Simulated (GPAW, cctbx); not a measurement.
# By hand: from a DFT structure factor to an extinction distance in AlN with Mg on a Al site

AlN with Mg on a Al site, F-43m (no. 216), a = 8.9109 Å, b = 8.9109 Å, c = 8.9109 Å, α = 90.00°, β = 90.00°, γ = 90.00°.

```csv
atom,mult.,x,y,z
Al1,24,1/4,1/4,0.5002
Al2,4,1/2,0,0
Mg1,4,0,0,0
N1,16,0.1318,0.8682,0.8682
N2,16,0.1251,0.1251,0.6251
```

The cell is our own: AlN with Mg on a Al site, neutral, in a cell of 16 atoms, repeated periodically, so this is a dense ordered array of defects; cell and atoms are relaxed.

A DFT run (GPAW, PBE, 550 eV, 4×4×4 k-points, Fermi–Dirac width 0.1 eV, spin-polarised) gives the static X-ray structure factor of 040 as 138.795 e for the conventional cell; superposed free atoms give 147.434 e. **Problem.** Find the Fourier component V of the crystal potential and the two-beam extinction distance at 300 kV in both cases.

## Step 1: Geometry

The cell volume is Ω = 707.57 Å³ and d(040) = 2.2277 Å, so g = 1/d = 0.4489 Å⁻¹.

## Step 2: The nuclei

Electrons feel nuclei as well as electrons, so the nuclear charges are summed with the same phases.

Phase sums Σ exp(2πi h·x), turned so that the total is real and positive: Al +28.000, Mg +4.000, N -31.764. Then F_Z = 13 × (+28.000) + 12 × (+4.000) + 7 × (-31.764) = 189.65 e. The electron term has the same sign for this reflection.

## Step 3: Mott–Bethe

Poisson's equation, term by term, gives V = (e/4πε₀)(F_Z − F)/(πΩg²), with e/4πε₀ = 14.3996 V Å.

The prefactor is 14.3996 × 2.2277²/(π × 707.57) = 0.03215 V per electron. Free atoms: (189.65 − 147.434) × 0.03215 = 1.357 V. Crystal: (189.65 − 138.795) × 0.03215 = 1.635 V. F changes by -5.86 % and V by +20.5 %: the same 8.64 e is measured against F_Z − F = 42.2 e in place of F = 147.4 e.

## Step 4: Extinction distance

In the two-beam case ξ = 1/(λU) with U = 2γm₀eV/h², that is ξ = 150.41 V Å²/(γλV).

At 300 kV, λ = 0.01969 Å and γ = 1.5871. Free atoms: ξ = 3547 Å. Crystal: ξ = 2945 Å. The thickness fringes go as sin²(πt/ξ), so the two patterns slip by a quarter of a period when t|1/ξ₁ − 1/ξ₀| = 1/4, at t ≈ 433 nm. Thermal motion, absorption and many-beam coupling, left out here, change a real pattern.

## Step 5: Answer

V(040) is 1.63 V against 1.36 V, and ξ is 2945 against 3547 Å. Limits: static atoms, two beams; a ferromagnetic start is the only order tried, and the real ground state may be antiferromagnetic or insulating.

Wall times of the underlying runs (MgAl7N8), on shared hosts:

| program | run | level | atoms | k-mesh | cutoff | hardware | wall time |
| --- | --- | --- | --- | --- | --- | --- | --- |
| GPAW | relaxation | PBE, spin-polarised | 16 | 3×3×3 | 900 eV | 8 MPI ranks of Arm Neoverse V2 | 4.5 min |
| GPAW | SCF and density | PBE, spin-polarised | 16 | 4×4×4 | 550 eV | 8 MPI ranks of Arm Neoverse V2 | 42 s |
| cctbx | structure factors | – | – | – | – | 1 thread of Arm Neoverse V2 | 0.35 s |

Each time is that of one step. Some steps read the files of earlier runs, which need not all be listed here.

[Outputs are excerpts: Python notices, other lines and further rows are left out; steps that failed or that the build refused (PBEsol, TPSS) are not shown.]

[Logs are printed without paths, hosts, clocks, repeated set-up lines and the standing remarks that a program may print on its own settings, such as how far it seeks lower states.]
